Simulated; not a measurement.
**Simulated STM of W(100)-p(2x2)-Li, hollow site**

Aim: Tersoff-Hamann images and vacuum spectra of W(100)-p(2x2)-Li, hollow site.

Method: plane-wave DFT, PBE-D3(BJ), built-in PAW, in the first sound run; inputs show where later runs differ.

## 1. Starting point

The cell holds 21 atoms: 20 W and 1 Li. Its edges and angles: a = 6.320 Å, b = 6.320 Å, c = 25.257 Å, α = 90.0°, β = 90.0°, γ = 90.0°. Vacuum lies along c.

## 2. Relaxing the slab

The structure is relaxed first, because levels and dipoles at a surface follow the positions of the outer atoms.

Input file input.yaml:

```yaml
crystal:
  lattice:
    - [6.32, 0.0, 0.0]
    - [0.0, 6.32, 0.0]
    - [0.0, 0.0, 25.2574209661]
  atoms:
    - { symbol: W, position: [0.0, 0.0, 0.3365347559] }
    - { symbol: W, position: [0.0, 0.5, 0.3365347559] }
    - { symbol: W, position: [0.5, 0.0, 0.3365347559] }
    - { symbol: W, position: [0.5, 0.5, 0.3365347559] }
    - { symbol: W, position: [0.25, 0.25, 0.3990906282] }
    - { symbol: W, position: [0.25, 0.75, 0.3990906282] }
    - { symbol: W, position: [0.75, 0.25, 0.3990906282] }
    - { symbol: W, position: [0.75, 0.75, 0.3990906282] }
    - { symbol: W, position: [0.0, 0.0, 0.4616465005] }
    - { symbol: W, position: [0.0, 0.5, 0.4616465005] }
    - { symbol: W, position: [0.5, 0.0, 0.4616465005] }
    - { symbol: W, position: [0.5, 0.5, 0.4616465005] }
    - { symbol: W, position: [0.25, 0.25, 0.5242023728] }
    - { symbol: W, position: [0.25, 0.75, 0.5242023728] }
    - { symbol: W, position: [0.75, 0.25, 0.5242023728] }
    - { symbol: W, position: [0.75, 0.75, 0.5242023728] }
    - { symbol: W, position: [0.0, 0.0, 0.586758245] }
    - { symbol: W, position: [0.0, 0.5, 0.586758245] }
    - { symbol: W, position: [0.5, 0.0, 0.586758245] }
    - { symbol: W, position: [0.5, 0.5, 0.586758245] }
    - { symbol: Li, position: [0.25, 0.25, 0.6634652441] }
kpoints:
  mp_grid: { grid: [5, 5, 1] }
hamiltonian:
  xc: pbe
  dispersion: d3bj
scf:
  occupations: { method: fermi_dirac, width: 0.1 }
  convergence: { dr2_threshold: 1.0e-08 }
efield:
  axis: 3
  dipole_correction: true
  ramp_position: 0.97
  ramp_width: 0.06
relax:
  f_tol: 0.015
  max_steps: 90
  constraints: [{ sites: [0, 1, 2, 3, 4, 5, 6, 7] }]
output:
  write_potential: true
  write_density: true
  volumetric_format: npy
```

Started as:

```
$ dft run input.yaml --threads 4 --pin off --max-ram 12288MiB --backend cpu --events-out ev --progress --plain --runs-dir out
```

Numbers of over 12 decimals in the logs are rounded to 6 here.

Output:

```text
Engine: dft, x86_64-unknown-linux-gnu
Pseudopotentials: kind: paw
Pseudopotential: W, paw, valence charge 14, recommended cutoff 420 eV (normal), W.paw
Pseudopotential: Li, paw, valence charge 3, recommended cutoff 420 eV (normal), Li.paw
Functional definition: PBE
  parameter kappa = 0.804
  parameter beta = 0.066725
  exchange = pbe_x(kappa = kappa, mu = beta*pi^2/3)
  correlation = pbe_c(beta = beta)
Crystal: 21 atoms, lattice volume = 1008.842 Å³
Basis set: ecut = 420 eV, 19745 PW (Γ), exchange–correlation on 90×90×360 points (8 copies of the dense FFT grid, shifted against one another)
Bands: 170, of which v1, the nominal top of the filled ones, is band 142 counted from 1 (141 counted from 0)
Symmetry: 8 space group operations
Space group: P4mm (ITA 99), of the structure as read, at distance tolerance 1.0e-4 Å
k-points: 6 of 25
Non-local potential: W, projectors of the file, l = 0: 3, l = 1: 2, l = 2: 2, l = 3: 1
Non-local potential: Li, projectors of the file, l = 0: 3, l = 1: 2, l = 2: 1
PAW form: soft (Blöchl's): semilocal exchange-correlation on the pseudo side does not see the compensation charge
PAW one-centre angular grid: W, 590 points (default); XC on 64 Gauss nodes
PAW one-centre angular grid: Li, 110 points (default); XC on 64 Gauss nodes
Initial density: superposition of atomic densities (neutral atoms: chi_scale 0, normalization atom), corrected by the library's trained network
Initial wavefunctions: pseudopotential atomic-orbital guess
Functional: x = pbe(κ = 0.804, μ = 0.219515), c = pbe(β = 0.066725)
SCF iter   1: F=—  HF=-207890.835730 eV  |F-HF|=—  |Δ(HF+E_count)|=         —  Δρ=5.67e-3  dr2=1.71e0  ethr=1.77e-3  p=0.273 e·Å  D=4.90e-2 V/Å  ΔV_dip=-1.24 eV  dr2_dipole=6.25e-1  V_vac-E_F(+/−)=3.17/4.40 eV  ⟨swp⟩=10.8  Hψ=5362  notcnv=0
efield: sawtooth ramp at fractional position 0.9700 (set: `efield.ramp_position`, or a place that a band, a saddle search or an elastic batch's reference lends), width 0.0600; the density the first Hamiltonian is built on has a dipole p = 0.273 e·Å; the dipole correction subtracts the counter field D = 4.90e-2 V/Å, which shifts the + side's vacuum level by -1.24 eV against the − side's; the planar-averaged density in the ramp window peaks in size at 2.5e-5 e/Å³
preconditioner: auto → LDOS  [metal: Δε(μ)=0.018 eV  Ē_g=4.181 eV  σ=0.100 eV  W_gap=0.04  n_scr=156 (ndim 8)  ℏωp=12.9 eV  f_vac=0.581  D(μ)=24.60/eV (n_scr^D=148)  β→1.0]
SCF iter   2: F=—  HF=-207890.802531 eV  |F-HF|=—  |Δ(HF+E_count)|=   3.32e-2  Δρ=4.13e-3  dr2=4.43e-1  ethr=6.04e-4  p=0.205 e·Å  D=3.67e-2 V/Å  ΔV_dip=-0.93 eV  dr2_dipole=5.93e-3  V_vac-E_F(+/−)=3.34/4.27 eV  ⟨swp⟩=3.2  Hψ=1700  notcnv=0
SCF iter   3: F=—  HF=-207890.756965 eV  |F-HF|=—  |Δ(HF+E_count)|=   4.56e-2  Δρ=1.38e-3  dr2=5.64e-2  ethr=1.56e-4  p=0.206 e·Å  D=3.69e-2 V/Å  ΔV_dip=-0.93 eV  dr2_dipole=6.73e-3  V_vac-E_F(+/−)=3.34/4.27 eV  ⟨swp⟩=2.7  Hψ=1545  notcnv=0
SCF iter   4: F=—  HF=-207890.751881 eV  |F-HF|=—  |Δ(HF+E_count)|=   5.08e-3  Δρ=2.39e-4  dr2=1.57e-3  ethr=1.99e-5  p=0.198 e·Å  D=3.54e-2 V/Å  ΔV_dip=-0.89 eV  dr2_dipole=2.61e-4  V_vac-E_F(+/−)=3.36/4.25 eV  ⟨swp⟩=2.2  Hψ=1370  notcnv=0
SCF iter   5: F=—  HF=-207890.751629 eV  |F-HF|=—  |Δ(HF+E_count)|=   2.52e-4  Δρ=8.98e-5  dr2=1.52e-4  ethr=5.56e-7  p=0.194 e·Å  D=3.48e-2 V/Å  ΔV_dip=-0.88 eV  dr2_dipole=5.57e-6  V_vac-E_F(+/−)=3.36/4.24 eV  ⟨swp⟩=2.5  Hψ=1488  notcnv=0
SCF iter   6: F=—  HF=-207890.751652 eV  |F-HF|=—  |Δ(HF+E_count)|=   2.31e-5  Δρ=3.07e-5  dr2=2.48e-5  ethr=5.39e-8  p=0.192 e·Å  D=3.45e-2 V/Å  ΔV_dip=-0.87 eV  dr2_dipole=3.04e-7  V_vac-E_F(+/−)=3.36/4.24 eV  ⟨swp⟩=2.0  Hψ=1406  notcnv=0
SCF iter   7: F=—  HF=-207890.751665 eV  |F-HF|=—  |Δ(HF+E_count)|=   1.27e-5  Δρ=8.77e-6  dr2=1.84e-6  ethr=8.75e-9  p=0.191 e·Å  D=3.43e-2 V/Å  ΔV_dip=-0.87 eV  dr2_dipole=2.27e-11  V_vac-E_F(+/−)=3.37/4.23 eV  ⟨swp⟩=2.2  Hψ=1463  notcnv=0
SCF iter   8: F=—  HF=-207890.751201 eV  |F-HF|=—  |Δ(HF+E_count)|=   4.64e-4  Δρ=3.61e-6  dr2=3.61e-7  ethr=6.49e-10  p=0.191 e·Å  D=3.43e-2 V/Å  ΔV_dip=-0.87 eV  dr2_dipole=1.35e-8  V_vac-E_F(+/−)=3.37/4.23 eV  ⟨swp⟩=3.7  Hψ=2002  notcnv=0
SCF iter   9: F=—  HF=-207890.751201 eV  |F-HF|=—  |Δ(HF+E_count)|=   1.16e-7  Δρ=1.56e-6  dr2=7.17e-8  ethr=1.28e-10  p=0.191 e·Å  D=3.43e-2 V/Å  ΔV_dip=-0.87 eV  dr2_dipole=4.39e-9  V_vac-E_F(+/−)=3.37/4.23 eV  ⟨swp⟩=3.3  Hψ=1625  notcnv=0
SCF iter  10: F=-207890.751201 eV  HF=-207890.751201 eV  |F-HF|=3.35e-9  |Δ(HF+E_count)|=   2.94e-8  Δρ=4.02e-7  dr2=4.29e-9  ethr=3.53e-12  p=0.191 e·Å  D=3.43e-2 V/Å  ΔV_dip=-0.87 eV  dr2_dipole=3.53e-10  V_vac-E_F(+/−)=3.37/4.23 eV  ⟨swp⟩=8.7  Hψ=7882  notcnv=0
SCF 1 converged in 10 iterations: F = -207890.751201 eV  dr2 = 4.29e-9
  greatest PAW one-centre occupation: 1.000 electrons in one spin orbital (limit 2), on the Li atom at site 20 (counted from 0), in its partial waves of l = 0
relax step   1: F+E_penalty+E_count = -207890.75120080 eV  Δ(F+E_penalty+E_count) = +0.000e0 eV  max|allowed force component| = 1.432e0 eV/Å  Δτ_max = 0.0000 Å  (10 SCF iters, accepted)
Initial density: handed on by an earlier stage of this run
Initial wavefunctions: those handed on with the density
SCF iter   1: F=—  HF=-207890.974104 eV  |F-HF|=—  |Δ(HF+E_count)|=         —  Δρ=1.21e-2  dr2=1.09e1  ethr=3.10e-3  p=0.191 e·Å  D=3.43e-2 V/Å  ΔV_dip=-0.87 eV  dr2_dipole=2.00e0  V_vac-E_F(+/−)=3.39/4.25 eV  ⟨swp⟩=6.5  Hψ=2848  notcnv=0
efield: sawtooth ramp at fractional position 0.9700 (set: `efield.ramp_position`, or a place that a band, a saddle search or an elastic batch's reference lends), width 0.0600; the density the first Hamiltonian is built on has a dipole p = 0.191 e·Å; the dipole correction subtracts the counter field D = 3.43e-2 V/Å, which shifts the + side's vacuum level by -0.87 eV against the − side's; the planar-averaged density in the ramp window peaks in size at 1.1e-6 e/Å³
preconditioner: auto → LDOS  [metal: Δε(μ)=0.010 eV  Ē_g=4.352 eV  σ=0.100 eV  W_gap=0.03  n_scr=156 (ndim 8)  ℏωp=12.9 eV  f_vac=0.587  D(μ)=21.89/eV (n_scr^D=110)  β→1.0]
SCF iter   2: F=—  HF=-207890.558662 eV  |F-HF|=—  |Δ(HF+E_count)|=   4.15e-1  Δρ=4.69e-3  dr2=1.18e0  ethr=3.10e-3  p=0.280 e·Å  D=5.03e-2 V/Å  ΔV_dip=-1.27 eV  dr2_dipole=4.71e-2  V_vac-E_F(+/−)=2.94/4.21 eV  ⟨swp⟩=3.2  Hψ=1647  notcnv=0
SCF iter   3: F=—  HF=-207890.479589 eV  |F-HF|=—  |Δ(HF+E_count)|=   7.91e-2  Δρ=1.77e-3  dr2=2.09e-1  ethr=4.17e-4  p=0.249 e·Å  D=4.47e-2 V/Å  ΔV_dip=-1.13 eV  dr2_dipole=8.48e-3  V_vac-E_F(+/−)=3.10/4.23 eV  ⟨swp⟩=3.3  Hψ=1939  notcnv=0
[...]
preconditioner: auto → LDOS  [metal: Δε(μ)=0.009 eV  Ē_g=4.273 eV  σ=0.100 eV  W_gap=0.02  n_scr=156 (ndim 8)  ℏωp=12.9 eV  f_vac=0.585  D(μ)=21.71/eV (n_scr^D=110)  β→1.0]
SCF iter   2: F=—  HF=-207891.392994 eV  |F-HF|=—  |Δ(HF+E_count)|=   4.56e-4  Δρ=3.02e-4  dr2=3.39e-3  ethr=1.97e-6  p=0.135 e·Å  D=2.42e-2 V/Å  ΔV_dip=-0.61 eV  dr2_dipole=1.59e-4  V_vac-E_F(+/−)=3.63/4.24 eV  ⟨swp⟩=3.0  Hψ=1753  notcnv=0
SCF iter   3: F=—  HF=-207891.392654 eV  |F-HF|=—  |Δ(HF+E_count)|=   3.40e-4  Δρ=7.55e-5  dr2=1.75e-4  ethr=1.20e-6  p=0.135 e·Å  D=2.41e-2 V/Å  ΔV_dip=-0.61 eV  dr2_dipole=1.93e-6  V_vac-E_F(+/−)=3.63/4.24 eV  ⟨swp⟩=2.3  Hψ=1593  notcnv=0
SCF iter   4: F=—  HF=-207891.392629 eV  |F-HF|=—  |Δ(HF+E_count)|=   2.52e-5  Δρ=2.16e-5  dr2=1.20e-5  ethr=6.20e-8  p=0.135 e·Å  D=2.42e-2 V/Å  ΔV_dip=-0.61 eV  dr2_dipole=4.41e-7  V_vac-E_F(+/−)=3.63/4.24 eV  ⟨swp⟩=2.8  Hψ=1726  notcnv=0
SCF iter   5: F=—  HF=-207891.392154 eV  |F-HF|=—  |Δ(HF+E_count)|=   4.75e-4  Δρ=6.24e-6  dr2=9.15e-7  ethr=4.24e-9  p=0.135 e·Å  D=2.42e-2 V/Å  ΔV_dip=-0.61 eV  dr2_dipole=1.18e-7  V_vac-E_F(+/−)=3.63/4.24 eV  ⟨swp⟩=2.5  Hψ=1495  notcnv=0
SCF iter   6: F=—  HF=-207891.392154 eV  |F-HF|=—  |Δ(HF+E_count)|=   4.23e-7  Δρ=2.31e-6  dr2=1.17e-7  ethr=3.23e-10  p=0.135 e·Å  D=2.42e-2 V/Å  ΔV_dip=-0.61 eV  dr2_dipole=6.63e-9  V_vac-E_F(+/−)=3.63/4.24 eV  ⟨swp⟩=3.2  Hψ=1965  notcnv=0
SCF iter   7: F=—  HF=-207891.392155 eV  |F-HF|=—  |Δ(HF+E_count)|=   7.44e-8  Δρ=8.61e-7  dr2=2.15e-8  ethr=4.15e-11  p=0.135 e·Å  D=2.42e-2 V/Å  ΔV_dip=-0.61 eV  dr2_dipole=2.14e-11  V_vac-E_F(+/−)=3.63/4.24 eV  ⟨swp⟩=3.2  Hψ=2075  notcnv=0
SCF iter   8: F=-207891.392155 eV  HF=-207891.392155 eV  |F-HF|=1.95e-9  |Δ(HF+E_count)|=   1.43e-8  Δρ=3.10e-7  dr2=2.09e-9  ethr=3.53e-12  p=0.135 e·Å  D=2.42e-2 V/Å  ΔV_dip=-0.61 eV  dr2_dipole=5.29e-11  V_vac-E_F(+/−)=3.63/4.24 eV  ⟨swp⟩=11.2  Hψ=7107  notcnv=0
SCF 9 converged in 8 iterations: F = -207891.392155 eV  dr2 = 2.09e-9
relax step   9: F+E_penalty+E_count = -207891.39215453 eV  Δ(F+E_penalty+E_count) = -1.068e-3 eV  max|allowed force component| = 6.041e-3 eV/Å  Δτ_max = 0.0089 Å  (8 SCF iters, accepted)
NSCF: frozen V_eff on 6 k-points
the band table was solved once a step of the walk had ended and its energy, with any forces and stress, was formed, with the checks that follow a solve (4175 applications of the Hamiltonian). They found nothing against the state; the energy, forces and stress were not computed again (output.eigenvalues in the input reference)
WARN: The output density's exchange-correlation potential varies sharply where the density is thin. Do not read a vacuum level from v_tot or v_xc, or from such a field of the output density. On a cell that repeats whose density bears no net charge and no dipole along the vacuum's axis use v_es (v_loc + v_h of the components); under efield.dipole_correction with no amplitude use v_es + v_field, which holds any externa [...]
SCF converged after 8 iterations
Free energy (F): -207891.392155 eV
Harris-Foulkes:  -207891.392155 eV  (|F-HF|=1.95e-9)
Internal energy: -207890.694486 eV  (E = F + TS)
E sigma→0 (E₀):  -207891.043320 eV
Entropy (-TS):   -0.697668 eV (-33.222 meV/atom)
Fermi energy:    4.535009 eV
Dipole field:    D = 0.024172 V/Å  (p = 0.134767 e·Å, saw-weighted, corrected)
Work function:   Φ+ = 3.6304 eV   Φ− = 4.2410 eV
Levels:          The Fermi level and band energies are counted from a zero that moves with the ramp; work functions are not
--- Per-component energies (eV) ---
  E_band       = -6683.075401
  E_kinetic    = 8984.325698
  E_local      = -372779.050542  (includes V_loc(G=0)·N_el)
  E_nonlocal   = -2.244460
  E_hartree    = 182187.780529
  E_xc         = -5322.758907
  E_vxc        = -4754.390492  (∫ρ·V_xc dr)
  E_paw        = -171272.930358  (= ΣΔE_a)
  E_vpaw       = -2513.672131  (= ΣTr[D̂ρ^β])
  E_aug_tail   = -0.001190  (compensation charges beyond the density's cutoff)
  E_efield     = 0.001629  (sawtooth field / dipole correction)
  E_vefield    = 6.398299  (∫n·V_field dr)
  E_ewald      = 150323.894548
  E_disp       = -9.711433  (pairwise vdW)
  E_smearing   = -0.697668  (= −TS)
  E_closure    = -0.000000  (closes the sum)
  Σ components = -207891.392155   (vs F -207891.392155, Δ=0.00e0)
--- Forces (eV/Å), atoms counted from 1 ---
  atom   1  W     -0.01903532    -0.01903532     1.40507539
  atom   2  W     -0.01903532     0.01903532     1.40507539
  atom   3  W      0.01903532    -0.01903532     1.40507539
  atom   4  W      0.01903532     0.01903532     1.40507539
  atom   5  W     -0.00000000     0.00000000    -1.23942308
  atom   6  W     -0.00000000     0.00000000    -1.41751513
  atom   7  W     -0.00000000     0.00000000    -1.41751513
  atom   8  W     -0.00000000     0.00000000    -1.54829030
  atom   9  W     -0.00119747    -0.00119747    -0.00008895
  atom  10  W     -0.00119747     0.00119747    -0.00008895
  atom  11  W      0.00119747    -0.00119747    -0.00008895
  atom  12  W      0.00119747     0.00119747    -0.00008895
  atom  13  W     -0.00000000     0.00000000    -0.00116381
  atom  14  W     -0.00000000     0.00000000     0.00403503
  atom  15  W      0.00000000     0.00000000     0.00403503
  atom  16  W     -0.00000000     0.00000000    -0.00604100
  atom  17  W      0.00179309     0.00179309     0.00114399
  atom  18  W      0.00179309    -0.00179309     0.00114399
  atom  19  W     -0.00179309     0.00179309     0.00114399
  atom  20  W     -0.00179309    -0.00179309     0.00114399
  atom  21  Li    -0.00000000    -0.00000000    -0.00259511
  max |Σ_I F_I| component: 4.82e-5 eV/Å
--- Band table (eV; the first three rows and the last of 6) ---
  k-point 0: bands = [... 138 lower, 4.5419, 4.5419, 4.5456, 4.6891, 4.6891, 4.6898, 4.7646, 5.4705, ... 24 higher]
  k-point 1: bands = [... 138 lower, 4.3550, 4.5353, 4.6077, 4.6842, 4.7031, 4.9011, 5.1529, 5.2388, ... 24 higher]
  k-point 2: bands = [... 138 lower, 4.2475, 4.4591, 4.5270, 4.6497, 4.7644, 4.9470, 5.0011, 5.1065, ... 24 higher]
  k-point 5: bands = [... 138 lower, 4.1920, 4.2554, 4.3098, 4.3289, 4.3851, 4.4822, 4.5772, 4.5881, ... 24 higher]
--- Relaxed structure (9 steps of the walk, 8 accepted, 0 SCFs on fresh bases) ---
  F+E_penalty+E_count = -207891.39215453 eV   max|allowed force component| = 6.041e-3 eV/Å
  atoms:
    - { symbol: W, position: [0.0, 0.0, 0.336535] }
    - { symbol: W, position: [0.0, 0.500000, 0.336535] }
    - { symbol: W, position: [0.500000, 0.0, 0.336535] }
    - { symbol: W, position: [0.500000, 0.500000, 0.336535] }
    - { symbol: W, position: [0.250000, 0.250000, 0.3990906282] }
    - { symbol: W, position: [0.250000, 0.75, 0.3990906282] }
    - { symbol: W, position: [0.75, 0.250000, 0.3990906282] }
    - { symbol: W, position: [0.75, 0.75, 0.3990906282] }
    - { symbol: W, position: [0.00290708, 0.00290708, 0.461348] }
    - { symbol: W, position: [0.00290708, 0.497093, 0.461348] }
    - { symbol: W, position: [0.497093, 0.00290708, 0.461348] }
    - { symbol: W, position: [0.497093, 0.497093, 0.461348] }
    - { symbol: W, position: [0.250000, 0.250000, 0.529417] }
    - { symbol: W, position: [0.250000, 0.75, 0.525069] }
    - { symbol: W, position: [0.75, 0.250000, 0.525069] }
    - { symbol: W, position: [0.75, 0.75, 0.520976] }
    - { symbol: W, position: [-0.021155, -0.021155, 0.582921] }
    - { symbol: W, position: [-0.021155, 0.521155, 0.582921] }
    - { symbol: W, position: [0.521155, -0.021155, 0.582921] }
    - { symbol: W, position: [0.521155, 0.521155, 0.582921] }
    - { symbol: Li, position: [0.250000, 0.250000, 0.647987] }
```

It took 6.6 min on 4 threads of Intel Xeon Platinum 8259CL at 2.50GHz (Skylake/Cascade Lake), shared host; peak memory 3.5 GiB.

Relaxation path:

| step | energy less that of the first step (eV) | largest force component (eV/Å) |
| --- | --- | --- |
| 1 | 0.0000 | 1.4316 |
| 2 | 0.2919 | 2.2053 |
| 3 | -0.4539 | 0.3131 |
| 4 | -0.5135 | 0.2535 |
| 5 | -0.5907 | 0.2609 |
| 6 | -0.6048 | 0.3868 |
| 7 | -0.6366 | 0.1387 |
| 8 | -0.6399 | 0.0824 |
| 9 | -0.6410 | 0.0060 |

Relaxation step 2 was tried and not accepted.

Forces are held to the 8 operations that the run works with; a distortion that breaks them can't arise in this run.

The atoms that moved most (Å):

```
atom      dx      dy      dz  length
Li21   0.000   0.000  -0.391   0.391
 W20   0.134   0.134  -0.097   0.212
 W18  -0.134   0.134  -0.097   0.212
 W19   0.134  -0.134  -0.097   0.212
 W17  -0.134  -0.134  -0.097   0.212
 W13   0.000   0.000   0.132   0.132
 W16   0.000   0.000  -0.081   0.081
  W9   0.018   0.018  -0.008   0.027
```

This step gave:

| Quantity | Value |
| --- | --- |
| energy at zero smearing | -207891.0433 eV |
| work function, upper face | 3.630 eV |
| work function, lower face | 4.241 eV |
| dipole along the normal | 0.1348 e·Å |
| step between the vacuum levels | -0.6105 eV |

The relaxation took 9 steps and lowered the energy by 0.64 eV; the largest force on the free atoms ends at 0.0060 eV/Å.

The work function of the upper face is 3.63 eV.

(Part 1 of 4 ends here.)

[Logs are printed without paths, hosts, clocks, repeated set-up lines and the standing remarks that a program may print on its own settings, such as how far it seeks lower states.]

[Hosts, paths, dates, database ids (printed as entryN), source tags and the programs' standing remarks are cut or masked in the printed files.]
